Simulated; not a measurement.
Entries from a set of simulations; values are calculated unless marked as measured.

```xyz
10
Lattice="3.136 0.000 0.000 -1.568 2.716 0.000 0.000 0.000 29.952" Properties=species:S:1:pos:R:3 subject="Stack of Nb2NOS MXene under W2CO2 MXene, shifted by two thirds of the diagonal in a perpendicular field" method="plane-wave DFT, PBE-D3(BJ), built-in PAW (and 2 further levels or steps)" program="unnamed code" settings_of_one_run="cutoff 420 eV, 18×18×1 k-mesh, smearing width 0.02585 eV, 2 layers, PAW set soft 2" cost="10 runs, 14 min in all on 4 threads of Arm Neoverse V1, shared host (the runs of this entry)" notes="The program’s warnings: xc potential rough in thin density. There is no gap over 0.03 eV, with or without the field. The first relaxation ran with spin and lost its moment, and the later runs have none; other magnetic states were not tried. Spin-orbit coupling is left out, which matters for the bands of elements this heavy. The MXene’s terminations sit over the metal atoms of its far layer; the site over carbon or nitrogen, which some compounds prefer, was not run." gap_without_field="none" work_function_upper_face="5.88 eV" step_between_the_vacuum_levels="0.508 eV" equivalent_conductor_thickness_atoms_held="13.4 Å" equivalent_conductor_thickness_atoms_relaxed="13.5 Å"
S     0.000    1.811    9.000
Nb    1.568    0.905   10.660
N     0.000    0.000   11.910
Nb    0.000    1.811   13.050
O     1.568    0.905   14.099
O     0.000    0.000   16.523
W     0.000    1.811   17.645
C     1.568    0.905   18.737
W     0.000    0.000   19.831
O     0.000    1.811   20.952
```

[Logs are printed without paths, hosts, clocks, repeated set-up lines and the standing remarks that a program may print on its own settings, such as how far it seeks lower states.]

[Hosts, paths, dates, database ids (printed as entryN), source tags and the programs' standing remarks are cut or masked in the printed files.]

[Maps of the electrostatic potential energy from the program leave out the sawtooth potential of an applied field or a dipole correction, so their vacuum need not be flat; planar profiles and work functions include it.]
